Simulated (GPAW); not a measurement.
# Screening of a field by 2H-TaSSe monolayer, part 2 of 2

Wanted: the out-of-plane polarisability of 2H-TaSSe monolayer.

GPAW 26.7.0; GPAW, PAW setups; layer in a repeated cell with vacuum, relaxation of atoms and in-plane cell (the session's first sound run).

So far. Step 9 (In a field): The dipole is now 0.0452 e Å, against -0.014 in the run without a field.

### 10. Field on

Level of this step: GPAW, PAW setups; slab in vacuum (GPAW).

Input file run.py:

```python
import json
import numpy as np
from ase import Atoms
from gpaw import GPAW, PW
from gpaw.external import ConstantElectricField

slab = Atoms(
    ['Se', 'Ta', 'S'],
    positions=[
        [-0.00000, 1.96823, 8.00000],
        [-0.00000, 0.00000, 9.72529],
        [-0.00000, 1.96823, 11.23414]],
    cell=[[3.40907, 0.0, 0.0], [-1.70453, 2.95234, 0.0], [0.0, 0.0, 19.2341]],
    pbc=[True, True, False])

slab.calc = GPAW(mode=PW(400), xc='PBE', kpts={'size': (9, 9, 1), 'gamma': True},
                 occupations={'name': 'fermi-dirac', 'width': 0.05}, nbands='160%',
                 convergence={'density': 1e-05}, maxiter=200,
                 poissonsolver={'dipolelayer': 'xy'},
                 external=ConstantElectricField(0.3, [0, 0, 1]),
                 symmetry={'tolerance': 1e-3}, txt='slab.txt')
result = {}
energy = slab.get_potential_energy()
fermi = slab.calc.get_fermi_level()
v = slab.calc.get_electrostatic_potential().mean((0, 1)) - fermi
n = slab.calc.get_pseudo_density().mean((0, 1))
L = slab.cell[2, 2]
z = np.arange(len(v)) * L / len(v)
low, high = slab.positions[:, 2].min(), slab.positions[:, 2].max()
below, above = np.interp([low - 5.8, high + 5.8], z, v)
slopes = [np.interp(x, z, np.gradient(v, z)) for x in (low - 5.8, high + 5.8)]
eps = np.array([[slab.calc.get_eigenvalues(k, s) for k in range(len(slab.calc.get_ibz_k_points()))]
                for s in range(slab.calc.get_number_of_spins())]) - fermi
top, bottom = eps[eps < 0].max(), eps[eps > 0].min()
dipole = slab.get_dipole_moment()[2]
print(f'energy {energy:.4f} eV, Fermi level {fermi:.4f} eV, dipole {dipole:.5f} e A')
print(f'potential 5.8 A off the faces, from the Fermi level: lower {below:.4f} eV, upper {above:.4f} eV')
print(f'slope of the potential there: lower {slopes[0]:.5f}, upper {slopes[1]:.5f} eV/A')
print(f'nearest levels on the mesh: {top:.4f} and {bottom:.4f} eV')
print('magnetic moment', round(slab.get_magnetic_moment(), 3))
result.update(energy=energy, fermi=fermi, dipole=dipole, below=below, above=above, slopes=slopes, edges=[top, bottom],
              z=z.tolist(), v=v.tolist(), n=n.tolist(), positions=slab.positions.tolist(),
              forces=slab.get_forces(apply_constraint=False).tolist(), moments=slab.get_magnetic_moments().tolist())
json.dump(result, open('result.json', 'w'))
```

Run with:

```
$ OMP_NUM_THREADS=1 OPENBLAS_NUM_THREADS=1 python run.py
```

What it wrote:

```text
energy -20.2506 eV, Fermi level -1.5217 eV, dipole 0.07482 e A
potential 5.8 A off the faces, from the Fermi level: lower 6.3078 eV, upper 4.9625 eV
slope of the potential there: lower -0.00001, upper 0.00002 eV/A
nearest levels on the mesh: -0.0382 and 0.0069 eV
magnetic moment 0.0
```

Run time: 34 s. Hardware: 1 thread of INTEL XEON PLATINUM 8581C at 2.10GHz (Emerald Rapids), shared host; peak memory 0.26 GiB.

Table of electrostatic potential energy of an electron (without an applied field's), less the Fermi level, planar mean by z:

z (Å), electrostatic potential energy of an electron (without an applied field's), less the Fermi level, planar mean (eV) and a bar from the least value:
```
      0.0        5.6 #############################
      0.5        6.3 ##############################
      1.0        6.3 ##############################
      1.5        6.3 ##############################
      2.0        6.3 ##############################
      2.5        6.3 ##############################
      3.0        6.3 ##############################
      3.5        6.3 ##############################
      4.0        6.3 ##############################
      4.5        6.3 ##############################
      5.0        6.3 ##############################
      5.5        6.3 ##############################
      6.0        6.2 ##############################
      6.5        5.7 #############################
      7.0        3.6 ###########################
      7.5       -4.5 #################
      8.0      -18.0 
      8.5       -7.0 ##############
      9.0       -5.8 ###############
      9.5      -17.2 #
     10.0      -16.2 ##
     10.5       -6.8 ##############
     11.0      -12.9 ######
     11.5      -10.5 #########
     12.0        1.1 ########################
     12.5        4.2 ###########################
     13.0        4.8 ############################
     13.5        4.9 ############################
     14.0        5.0 ############################
     14.5        5.0 ############################
     15.0        5.0 ############################
     15.5        5.0 ############################
     16.0        5.0 ############################
     16.5        5.0 ############################
     17.0        5.0 ############################
     17.5        5.0 ############################
     18.0        5.0 ############################
     18.5        5.0 ############################
     19.0        5.2 #############################
```

The dipole is now 0.0748 e Å, against -0.014 in the run without a field.

### 11. The series

The members are put on one axis.

This step: induced dipole against applied field (GPAW 26.7.0).

Dipole along the normal against field:

```tsv
field (V/Å)	dipole along the normal (e·Å)
-0.200	-0.0729
-0.100	-0.0434
-0.050	-0.0286
0.000	-0.0138
0.050	9.2e-4
0.100	0.0157
0.200	0.0452
0.300	0.0748
```

### 12. A changed run

One more run, with changed settings.

This step: GPAW, PAW setups; slab in vacuum (GPAW 26.7.0).

run.py: that of step 10 with these lines changed.

```diff
@@ -4,3 +4,2 @@
 from gpaw import GPAW, PW
-from gpaw.external import ConstantElectricField
 
@@ -17,5 +16,4 @@
                  occupations={'name': 'fermi-dirac', 'width': 0.05}, nbands='160%',
-                 convergence={'density': 1e-05}, maxiter=200,
+                 convergence={'density': 1e-05}, maxiter=100,
                  poissonsolver={'dipolelayer': 'xy'},
-                 external=ConstantElectricField(0.3, [0, 0, 1]),
                  symmetry={'tolerance': 1e-3}, txt='slab.txt')
@@ -29,4 +27,4 @@
 low, high = slab.positions[:, 2].min(), slab.positions[:, 2].max()
-below, above = np.interp([low - 5.8, high + 5.8], z, v)
-slopes = [np.interp(x, z, np.gradient(v, z)) for x in (low - 5.8, high + 5.8)]
+below, above = np.interp([low - 1.0, high + 1.0], z, v)
+slopes = [np.interp(x, z, np.gradient(v, z)) for x in (low - 1.0, high + 1.0)]
 eps = np.array([[slab.calc.get_eigenvalues(k, s) for k in range(len(slab.calc.get_ibz_k_points()))]
@@ -36,3 +34,3 @@
 print(f'energy {energy:.4f} eV, Fermi level {fermi:.4f} eV, dipole {dipole:.5f} e A')
-print(f'potential 5.8 A off the faces, from the Fermi level: lower {below:.4f} eV, upper {above:.4f} eV')
+print(f'potential 1.0 A off the faces, from the Fermi level: lower {below:.4f} eV, upper {above:.4f} eV')
 print(f'slope of the potential there: lower {slopes[0]:.5f}, upper {slopes[1]:.5f} eV/A')
```

What it wrote:

```text
energy -20.2415 eV, Fermi level -1.5076 eV, dipole -0.01376 e A
potential 1.0 A off the faces, from the Fermi level: lower 2.9322 eV, upper 3.8214 eV
slope of the potential there: lower -7.76346, upper 6.19971 eV/A
nearest levels on the mesh: -0.0360 and 0.0078 eV
magnetic moment 0.0
```

It took 12 s on 1 thread; peak memory 0.18 GiB.

The run finished. A setting was moved off its sound value on purpose, so it serves as a test and not as the result.

The fault put into the input: the potential probed 1 A off the face (probe = 1.0).

### 13. Results

```json
{"work function, upper and lower face": "5.737 and 5.489 eV", "dipole along the normal": "-0.0138 e Å", "induced dipole per field": "0.295 e Å per V/Å", "out-of-plane polarisability per area, α/(ε0 A)": "5.31 Å"}
```

The field induces 0.295 e Å per V/Å, a polarisable thickness α/(ε0 A) of 5.31 Å beside 3.23 Å between the outermost nuclei. A perfect conductor would give the distance between its two image planes; a dielectric of thickness t gives t(1 - 1/ε). The two faces differ by 0.25 eV, the step that the slab's dipole makes (e p/(ε0 A) gives 0.25 eV), so the dipole layer is needed. The induced dipole is linear in the field over this range. The relaxation of atoms and cell ran in a fully periodic cell without the dipole layer, so the atoms of this polar layer felt a small spurious field. The cell holds an odd number of electrons, so without spin polarisation it must come out metallic and without a moment, whatever its true state. The layer's cell and atoms come from the relaxation; spin-orbit coupling and temperature are left out.

[Logs are printed without paths, hosts, clocks, repeated set-up lines and the standing remarks that a program may print on its own settings, such as how far it seeks lower states.]

[Hosts, paths, dates, database ids (printed as entryN), source tags and the programs' standing remarks are cut or masked in the printed files.]
